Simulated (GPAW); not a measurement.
## Core-hole calculation of the Ti K edge in TiPd3 (Pm-3m)

What does one-electron theory with a core hole give for the Ti K edge of TiPd3 (Pm-3m)?

Main program and level: GPAW 26.7.0; X-ray absorption from dipole matrix elements to empty bands, plane-wave PAW LDA.

## Step 1: Set-up

Symmetry: Pm-3m, No. 221, cubic system. The conventional cell has a = 3.820 Å, b = 3.820 Å, c = 3.820 Å, α = 90.00°, β = 90.00°, γ = 90.00°. Pd has 8 Pd at 2.70 Å and 4 Ti at 2.70 Å nearest. Ti has 12 Pd at 2.70 Å nearest. Farther neighbours are not listed.

Structure file:

```cif
data_structure
_symmetry_space_group_name_H-M 'Pm-3m'
_symmetry_Int_Tables_number 221
_cell_length_a 3.8200
_cell_length_b 3.8200
_cell_length_c 3.8200
_cell_angle_alpha 90.000
_cell_angle_beta 90.000
_cell_angle_gamma 90.000
_cell_volume 55.74
loop_
_atom_site_label
_atom_site_type_symbol
_atom_site_symmetry_multiplicity
_atom_site_Wyckoff_symbol
_atom_site_fract_x
_atom_site_fract_y
_atom_site_fract_z
_atom_site_occupancy
Pd1 Pd 3 c 0.50000 0.50000 0.00000 1
Ti1 Ti 1 a 0.00000 0.00000 0.00000 1
```

## Step 2: The field without a hole

A plain self-consistent run shows whether there is a gap, which decides the set-up of the core-hole run.

Contents of scf.py:

```python
import numpy as np
from ase import Atoms
from ase.parallel import parprint, paropen
from gpaw import GPAW, PW, FermiDirac, Mixer, MixerDif, setup_paths
from gpaw.test import gen
setup_paths.insert(0, '.')
gen('Ti', name='nch1s', xcname='LDA', corehole=(1, 0, 0), write_xml=True)
from gpaw.mpi import world
world.barrier()

atoms = Atoms('Pd3Ti',
    cell=[[3.82, 0, 0],
     [0, 3.82, 0],
     [0, 0, 3.82]],
    scaled_positions=[[0.5, 0.5, 0],
     [0.5, 0, 0.5],
     [0, 0.5, 0.5],
     [0, 0, 0]],
    pbc=True)
atoms.calc = calc = GPAW(legacy_gpaw=True, mode=PW(430), xc='LDA', setups={3: 'nch1s'},
    kpts={'size': (7, 7, 7), 'gamma': True}, occupations=FermiDirac(0.05),
    charge=0, mixer=Mixer(0.1, 5, 50), maxiter=150,
    convergence={'density': 0.0001}, txt='scf.txt')
energy = atoms.get_potential_energy() + calc.get_reference_energy()
ef = calc.get_fermi_level()
out = dict(energy=energy, fermi=ef, forces=atoms.get_forces().tolist())
parprint(f'all-electron energy {energy:.4f} eV, Fermi level {ef:.4f} eV')
ev = np.array([[calc.get_eigenvalues(k, s) for k in range(len(calc.get_ibz_k_points()))] for s in range(calc.get_number_of_spins())])
out['homo'], out['lumo'], out['counts'] = ev[ev < ef].max(), ev[ev > ef].min(), sorted(set((ev < ef).sum((0, 2)).tolist()))
out['filled'] = (ev[:, 0] < ef).sum(1).tolist()
import json
with paropen('out.json', 'w') as f:
    json.dump(out, f)
```

Launch:

```bash
OMP_NUM_THREADS=1 mpirun -n 4 gpaw python scf.py
```

Numbers of over 12 decimals in the logs are rounded to 6 here.

The log of the run:

```text
Input parameters:
  convergence: {density: 0.0001}
  kpts: {gamma: True,
         size: (7, 7, 7)}
  maxiter: 150
  mixer: {backend: pulay,
          beta: 0.1,
          method: separate,
          nmaxold: 5,
          weight: 50}
  mode: {ecut: 430.0,
         name: pw}
  occupations: {fixmagmom: False,
                name: fermi-dirac,
                width: 0.05}
  setups: {3: nch1s}

Initialize ...

[... PAW data sets ...]

Reference energy: -434468.183346  # eV

Spin-paired calculation

[... convergence settings ...]
Symmetries present (total): 48
  [... symmetry matrices ...]

343 k-points: 7 x 7 x 7 Monkhorst-Pack grid
20 k-points in the irreducible part of the Brillouin zone
       k-points in crystal coordinates                weights
   0:     0.00000000    0.00000000    0.00000000          1/343
   1:     0.14285714    0.00000000    0.00000000          6/343
   2:     0.14285714    0.14285714    0.00000000         12/343
   3:     0.14285714    0.14285714    0.14285714          8/343
   4:     0.28571429    0.00000000    0.00000000          6/343
   5:     0.28571429    0.14285714    0.00000000         24/343
   6:     0.28571429    0.14285714    0.14285714         24/343
   7:     0.28571429    0.28571429    0.00000000         12/343
   8:     0.28571429    0.28571429    0.14285714         24/343
   9:     0.28571429    0.28571429    0.28571429          8/343
          ...
  19:     0.42857143    0.42857143    0.42857143          8/343

Wave functions: Plane wave expansion
  Cutoff energy: 430.000 eV
  Number of coefficients (min, max): 1106, 1145
  Pulay-stress correction: 0.000000 eV/Ang^3 (de/decut=0.000000)
  Using FFTW library
  Wavefunction extrapolation:
    Improved wavefunction reuse through dual PAW basis

Occupation numbers: Fermi-Dirac:
  width: 0.0500  # eV

Eigensolver
   Davidson(niter=2)

Densities:
  Coarse grid: 20*20*20 grid
  Fine grid: 40*40*40 grid
  Total Charge: 0.000000

Density mixing:
  Method: separate
  Backend: pulay
  Linear mixing parameter: 0.1
  old densities: 5
  Width of damping distribution: 1.1
  Damping of long wavelength oscillations: 50

[... Hamiltonian set-up ...]
Number of atoms: 4
Number of atomic orbitals: 49
Number of bands in calculation: 40
Number of valence electrons: 60
Bands to converge: occupied

... initialized

Initializing position-dependent things.

Density initialized from atomic densities
Creating initial wave functions:
  40 bands from LCAO basis set

Positions:
   0 Pd     1.910000    1.910000    0.000000    ( 0.0000,  0.0000,  0.0000)
   1 Pd     1.910000    0.000000    1.910000    ( 0.0000,  0.0000,  0.0000)
   2 Pd     0.000000    1.910000    1.910000    ( 0.0000,  0.0000,  0.0000)
   3 Ti     0.000000    0.000000    0.000000    ( 0.0000,  0.0000,  0.0000)

Unit cell:
           periodic     x           y           z      points  spacing
  1. axis:    yes    3.820000    0.000000    0.000000    20     0.1910
  2. axis:    yes    0.000000    3.820000    0.000000    20     0.1910
  3. axis:    yes    0.000000    0.000000    3.820000    20     0.1910

  Lengths:   3.820000   3.820000   3.820000
  Angles:   90.000000  90.000000  90.000000

Effective grid spacing dv^(1/3) = 0.1910

iter:   1   -36.694120
iter:   2   -29.231408   -0.65  -1.00
iter:   3   -27.107047   -1.52  -1.34
iter:   4   -27.616143   -0.66  -1.47
iter:   5   -26.733361   -1.33  -1.42
iter:   6   -26.694384   -2.97  -1.85
iter:   7   -25.880839   -2.15  -1.85
iter:   8   -25.871651   -3.24  -2.31
iter:   9   -25.845641   -3.63  -2.42
iter:  10   -25.830896   -3.48  -2.61
iter:  11   -25.829079c  -3.79  -2.97
iter:  12   -25.829063c  -5.19  -3.74
iter:  13   -25.829060c  -5.58  -3.78
iter:  14   -25.829061c  -5.66  -3.86
iter:  15   -25.829051c  -5.89  -3.89
iter:  16   -25.829051c  -6.92  -4.51c
iter:  17   -25.829050c  -6.88  -4.60c
iter:  18   -25.829050c  -7.27  -4.90c
iter:  19   -25.829050c  -7.86c -5.40c

Converged after 19 iterations.

Dipole moment: (-0.000000, -0.000000, -0.000000) |e|*Ang

Energy contributions relative to reference atoms: (reference = -434468.183346)

Kinetic:         +3.896157
Potential:      -17.170803
External:        +0.000000
XC:             -12.159231
Entropy (-ST):   -0.011455
Local:           -0.389446
SIC:             +0.000000
--------------------------
Free energy:    -25.834778
Extrapolated:   -25.829050

Showing only first 2 kpts
 Kpt  Band  Eigenvalues  Occupancy
  0    28     10.68205    1.99999
  0    29     12.48878    0.00000
  0    30     12.48878    0.00000
  0    31     13.19154    0.00000

  1    28     10.68293    1.99999
  1    29     12.05515    0.00000
  1    30     12.36274    0.00000
  1    31     12.43572    0.00000

Fermi level: 11.29198

No gap
No difference between direct/indirect transitions

Forces in eV/Ang:
  0 Pd   -0.00000    0.00000    0.00000
  1 Pd    0.00000    0.00000    0.00000
  2 Pd    0.00000   -0.00000    0.00000
  3 Ti   -0.00000   -0.00000   -0.00000
Scalar-relativistic atomic LDA calculation for Ti (Titanium, Z=22)
Core hole in 1s state (1s occupation: 2.0)
600 radial gridpoints.
|------------------------------------------------|
|------------------------------------------------|
[... the atom generator's iteration count ...]

Energy contributions:
-------------------------
Kinetic:     +858.169401
XC:           -40.035523
Potential:  -1669.760805
-------------------------
Total:       -851.626927

state      eigenvalue         ekin         rmax
-----------------------------------------------
1s^2.0 :  -178.412898   235.142209        0.046
2s^2.0 :   -19.674824    40.676506        0.270
2p^6.0 :   -16.315972    39.591103        0.219
3s^2.0 :    -2.287902     8.427789        0.869
3p^6.0 :    -1.425558     7.161594        0.900
3d^2.0 :    -0.164024     3.704740        0.977
4s^2.0 :    -0.168799     0.875365        2.882
4p^0.0 :    -0.056429     0.465286        3.811
-----------------------------------------------
(units: Bohr and Hartree)

Generating PAW setup
Kinetic energy of the core from tauc = 793.509929
Cutoffs:
rc(s)=2.400
rc(p)=2.000
rc(d)=2.000
rc(vbar)=1.800
rc(comp)=2.300
rc(nct)=2.400

Kinetic energy of the core states: 789.184048
Charge: 0.0
Core electrons: 10.0
Valence electrons: 12.0
Pseudo-core charge: 0.000001
Shape function alpha=1.890
Pseudo-electron charge 6.382666
state    eigenvalue         norm
--------------------------------
3s(2) :    -2.287902     0.302066
4s(2) :    -0.168799     0.990650
3p(6) :    -1.425558     0.436626
4p(0) :    -0.056429     0.981035
3d(2) :    -0.164024     0.588737
*d    :     0.835976
--------------------------------

Diagonalizing with gridspacing h=0.050

state   all-electron     PAW
-------------------------------
3s:      -2.287902    -2.288205
3p:      -1.425558    -1.426242
3d:      -0.164024    -0.164519
*f:                    0.065395
-------------------------------
all-electron energy -434494.0124 eV, Fermi level 11.2920 eV
```

The job ended after 9.6 s (4 MPI ranks of Arm Neoverse V1, shared host; peak memory 0.19 GiB; 38 s of CPU time).

The mesh shows no gap, so the system is treated as a metal and the core electron is put at the Fermi level (neutral cell).

## Step 3: Spectrum without a core hole, Ti atom 4

This cheap baseline ignores the attraction of the hole: it shows the absorber's empty states as they are in the ground state. The data set with a hole of occupation 0 only carries the core orbital.

The absorber has 12 Pd at 2.70 Å (cuboctahedral, site symmetry m-3m).

Contents of xas.py:

```python
import numpy as np
from ase import Atoms
from ase.parallel import parprint, paropen
from gpaw import GPAW, PW, FermiDirac, Mixer, MixerDif, setup_paths
from gpaw.test import gen
setup_paths.insert(0, '.')
gen('Ti', name='nch1s', xcname='LDA', corehole=(1, 0, 0), write_xml=True)
from gpaw.mpi import world
world.barrier()

atoms = Atoms('Pd3Ti',
    cell=[[3.82, 0, 0],
     [0, 3.82, 0],
     [0, 0, 3.82]],
    scaled_positions=[[0.5, 0.5, 0],
     [0.5, 0, 0.5],
     [0, 0.5, 0.5],
     [0, 0, 0]],
    pbc=True)
atoms.calc = calc = GPAW(legacy_gpaw=True, mode=PW(430), xc='LDA', setups={3: 'nch1s'},
    kpts={'size': (9, 9, 9), 'gamma': True}, occupations=FermiDirac(0.1),
    charge=0, mixer=Mixer(0.1, 5, 50), maxiter=150,
    convergence={'density': 0.0001}, txt='scf.txt')
energy = atoms.get_potential_energy() + calc.get_reference_energy()
ef = calc.get_fermi_level()
out = dict(energy=energy, fermi=ef, forces=atoms.get_forces().tolist())
parprint(f'all-electron energy {energy:.4f} eV, Fermi level {ef:.4f} eV')
ev = np.array([[calc.get_eigenvalues(k, s) for k in range(len(calc.get_ibz_k_points()))] for s in range(calc.get_number_of_spins())])
out['homo'], out['lumo'], out['counts'] = ev[ev < ef].max(), ev[ev > ef].min(), sorted(set((ev < ef).sum((0, 2)).tolist()))
out['filled'] = (ev[:, 0] < ef).sum(1).tolist()

from ase.units import Ha
from gpaw.xas import dipole_matrix_elements
nb = int(calc.get_number_of_electrons() / 2) + 56
top = nb
nscf = calc.fixed_density(kpts={'size': (7, 7, 7), 'gamma': True},
    convergence={'eigenstates': 1.0}, txt='nscf.txt')
nscf.diagonalize_full_hamiltonian(nbands=nb)
cell = atoms.cell.array
ops = [cell.T @ U.T @ np.linalg.inv(cell.T) for U in nscf.wfs.kd.symmetry.op_scc]
E = np.arange(-25, 34, 0.1)
fwhm = np.interp(E, [4, 25], [0.94, 3.5])
Y, X, zero, highest = 0, 0, 1e9, 1e9
for spin in range(nscf.get_number_of_spins()):
    wfs = nscf.wfs
    A = dipole_matrix_elements(wfs.setups[3])
    eps = np.zeros((wfs.kd.nibzkpts, nb))
    d = np.zeros((3, A.shape[1], wfs.kd.nibzkpts, nb), complex)
    for kpt in wfs.kpt_u:
        if kpt.s == spin and 3 in kpt.P_ani:
            eps[kpt.k] = kpt.eps_n * Ha
            d[:, :, kpt.k] = (kpt.weight * wfs.nspins / 2) ** 0.5 * np.inner(A, kpt.P_ani[3])
    world.sum(eps)
    world.sum(d)
    T = np.einsum('amkn,bmkn->abkn', d, d.conj()).real
    T = sum(np.einsum('ai,ijkn,bj->abkn', R, T, R) for R in ops) / len(ops)
    empty = eps > ef
    zero, highest = min(zero, eps[empty].min()), min(highest, eps[:, top - 1].min())
    lines = [(eps, T, empty)] if spin == 0 else lines + [(eps, T, empty)]
for eps, T, empty in lines:
    f = np.einsum('aakn->akn', T).reshape(3, -1)
    x = eps.ravel() - zero
    w = np.interp(x, E, fwhm) / 2.35482
    g = np.exp(-0.5 * ((E[:, None] - x) / w) ** 2) / (w * (2 * np.pi) ** 0.5)
    Y = Y + (f * empty.ravel()) @ g.T
    X = X + (f * ~empty.ravel()) @ g.T
out.update(E=E.round(2).tolist(), xas=Y.tolist(), xes=X.tolist(), zero=zero, valid=highest - zero, nk=len(eps), nb=nb)
for i in range(0, len(E), 10):
    parprint(f'{E[i]:7.2f}', *(f'{v:10.3e}' for v in Y[:, i]))
import json
with paropen('out.json', 'w') as f:
    json.dump(out, f)
```

Launch:

```bash
OMP_NUM_THREADS=1 mpirun -n 4 gpaw python xas.py
```

The log of the run:

```text
Input parameters:
  convergence: {density: 0.0001}
  kpts: {gamma: True,
         size: (9, 9, 9)}
  maxiter: 150
  mixer: {backend: pulay,
          beta: 0.1,
          method: separate,
          nmaxold: 5,
          weight: 50}
  mode: {ecut: 430.0,
         name: pw}
  occupations: {fixmagmom: False,
                name: fermi-dirac,
                width: 0.1}
  setups: {3: nch1s}

Initialize ...

[...]
*d    :     0.835976
--------------------------------

Diagonalizing with gridspacing h=0.050

state   all-electron     PAW
-------------------------------
3s:      -2.287902    -2.288205
3p:      -1.425558    -1.426242
3d:      -0.164024    -0.164519
*f:                    0.065395
-------------------------------
all-electron energy -434494.0102 eV, Fermi level 11.1689 eV
[...]
32.00  3.953e-07  3.953e-07  3.953e-07
  33.00  3.969e-07  3.969e-07  3.969e-07
[key lines of the parts left out:]
Converged after 18 iterations.
Dipole moment: (-0.000000, 0.000000, 0.000000) |e|*Ang
Free energy:    -25.849662
Fermi level: 11.16888
```

Run time: 35 s. Hardware: 4 MPI ranks; peak memory 0.37 GiB; 2.3 min of CPU time.

The Ti K spectrum, Ti atom 4, no core hole (energy from the lowest empty level; intensity scaled to a mean of 1 over the first 20 eV):

```csv
E (eV),intensity
-2.0,0.00
-1.5,0.00
-1.0,0.00
-0.5,0.05
0.0,0.36
0.5,0.80
1.0,0.89
1.5,0.98
2.0,0.78
2.5,0.57
3.0,0.56
3.5,0.73
4.0,0.84
4.5,0.73
5.0,0.72
5.5,0.73
6.0,0.68
6.5,0.54
7.0,0.43
7.5,0.53
8.0,0.64
8.5,0.68
9.0,0.73
9.5,0.79
10.0,0.84
10.5,0.91
11.0,1.02
11.5,1.16
12.0,1.31
12.5,1.45
13.0,1.60
13.5,1.72
14.0,1.78
14.5,1.76
15.0,1.68
15.5,1.56
16.0,1.43
16.5,1.30
17.0,1.18
17.5,1.07
18.0,0.99
18.5,0.95
19.0,0.98
19.5,1.07
20.0,1.19
20.5,1.29
21.0,1.34
21.5,1.32
22.0,1.24
22.5,1.11
23.0,0.98
23.5,0.85
24.0,0.75
24.5,0.69
25.0,0.67
25.5,0.68
26.0,0.71
26.5,0.73
27.0,0.74
27.5,0.74
28.0,0.73
28.5,0.72
29.0,0.72
29.5,0.72
30.0,0.72
30.5,0.74
31.0,0.76
31.5,0.77
32.0,0.79
```

Main maxima below 30 eV (height): 1.5 eV (0.98), 4.0 eV (0.84), 14.1 eV (1.78) and 21.1 eV (1.35). A K edge sees empty p states, which here mix into the lowest empty bands, so that weight starts at the zero.

The same matrix elements for filled bands give the Ti K emission of Ti atom 4 (ground-state approximation; energy from the lowest empty level, largest value 1):

```csv
E (eV),emission
-24.00,0.00
-23.25,0.00
-22.50,0.00
-21.75,0.00
-21.00,0.00
-20.25,0.00
-19.50,0.00
-18.75,0.00
-18.00,0.00
-17.25,0.00
-16.50,0.00
-15.75,0.00
-15.00,0.00
-14.25,0.00
-13.50,0.00
-12.75,0.00
-12.00,0.00
-11.25,0.00
-10.50,0.00
-9.75,0.00
-9.00,0.00
-8.25,0.01
-7.50,0.05
-6.75,0.21
-6.00,0.64
-5.25,0.92
-4.50,0.93
-3.75,0.99
-3.00,0.62
-2.25,0.31
-1.50,0.23
-0.75,0.18
0.00,0.06
0.75,0.00
1.50,0.00
2.25,0.00
3.00,0.00
```

Emission maxima: -3.8 eV (1.00).

## Step 4: Supercell without a hole, the energy reference

The photon energy needs a difference of total energies, so the cell and mesh of the coming hole run are first run without a hole.

scf.py: that of step 2 with these lines changed.

```diff
@@ -10,13 +10,25 @@
 
-atoms = Atoms('Pd3Ti',
-    cell=[[3.82, 0, 0],
-     [0, 3.82, 0],
-     [0, 0, 3.82]],
-    scaled_positions=[[0.5, 0.5, 0],
+atoms = Atoms('Pd12Ti4',
+    cell=[[3.82, 3.82, 3.82],
+     [-3.82, 3.82, -3.82],
+     [-3.82, -3.82, 3.82]],
+    scaled_positions=[[0.25, 0, 0.75],
+     [0.25, 0.5, 0.25],
+     [0.75, 0, 0.25],
+     [0.75, 0.5, 0.75],
+     [0.25, 0.75, 0],
+     [0.25, 0.25, 0.5],
+     [0.75, 0.75, 0.5],
+     [0.75, 0.25, 0],
+     [0.5, 0.25, 0.25],
+     [0.5, 0.75, 0.75],
+     [0, 0.25, 0.75],
+     [0, 0.75, 0.25],
+     [0, 0, 0],
+     [0, 0.5, 0.5],
      [0.5, 0, 0.5],
-     [0, 0.5, 0.5],
-     [0, 0, 0]],
+     [0.5, 0.5, 0]],
     pbc=True)
-atoms.calc = calc = GPAW(legacy_gpaw=True, mode=PW(430), xc='LDA', setups={3: 'nch1s'},
-    kpts={'size': (7, 7, 7), 'gamma': True}, occupations=FermiDirac(0.05),
+atoms.calc = calc = GPAW(legacy_gpaw=True, mode=PW(430), xc='LDA', setups={12: 'nch1s'},
+    kpts={'size': (5, 5, 5), 'gamma': True}, occupations=FermiDirac(0.1),
     charge=0, mixer=Mixer(0.1, 5, 50), maxiter=150,
```

Launch:

```bash
OMP_NUM_THREADS=1 mpirun -n 4 gpaw python scf.py
```

The log of the run:

```text
Input parameters:
  convergence: {density: 0.0001}
  kpts: {gamma: True,
         size: (5, 5, 5)}
  maxiter: 150
  mixer: {backend: pulay,
          beta: 0.1,
          method: separate,
          nmaxold: 5,
          weight: 50}
  mode: {ecut: 430.0,
         name: pw}
  occupations: {fixmagmom: False,
                name: fermi-dirac,
                width: 0.1}
  setups: {12: nch1s}

Initialize ...

[...]
4s(2) :    -0.168799     0.990650
3p(6) :    -1.425558     0.436626
4p(0) :    -0.056429     0.981035
3d(2) :    -0.164024     0.588737
*d    :     0.835976
--------------------------------

Diagonalizing with gridspacing h=0.050

state   all-electron     PAW
-------------------------------
3s:      -2.287902    -2.288205
3p:      -1.425558    -1.426242
3d:      -0.164024    -0.164519
*f:                    0.065395
-------------------------------
all-electron energy -1737976.0384 eV, Fermi level 11.1783 eV
[key lines of the parts left out:]
Converged after 19 iterations.
Dipole moment: (0.000000, 0.000000, 0.000000) |e|*Ang
Free energy:   -103.400949
Fermi level: 11.17831
```

The job ended after 94 s (4 MPI ranks; peak memory 0.3 GiB; 6.2 min of CPU time).

Reference energy: -1737976.038 eV with the cores included.

(Continued in part 2 of 3.)

[Banner, clock and machine lines of the logs are left out without a mark of their own.]

[Logs are printed without paths, hosts, clocks, repeated set-up lines and the standing remarks that a program may print on its own settings, such as how far it seeks lower states.]

[Hosts, paths, dates, database ids (printed as entryN), source tags and the programs' standing remarks are cut or masked in the printed files.]

[Lists of maxima count a maximum above −3 eV only where it reaches 4 % of the highest in the window and stands out from its surroundings by 2 % of it (1.5 % where it reaches 55 %); shoulders and weaker maxima are passed over, and of the rest the first, up to two pre-edge ones and the few strongest are named.]
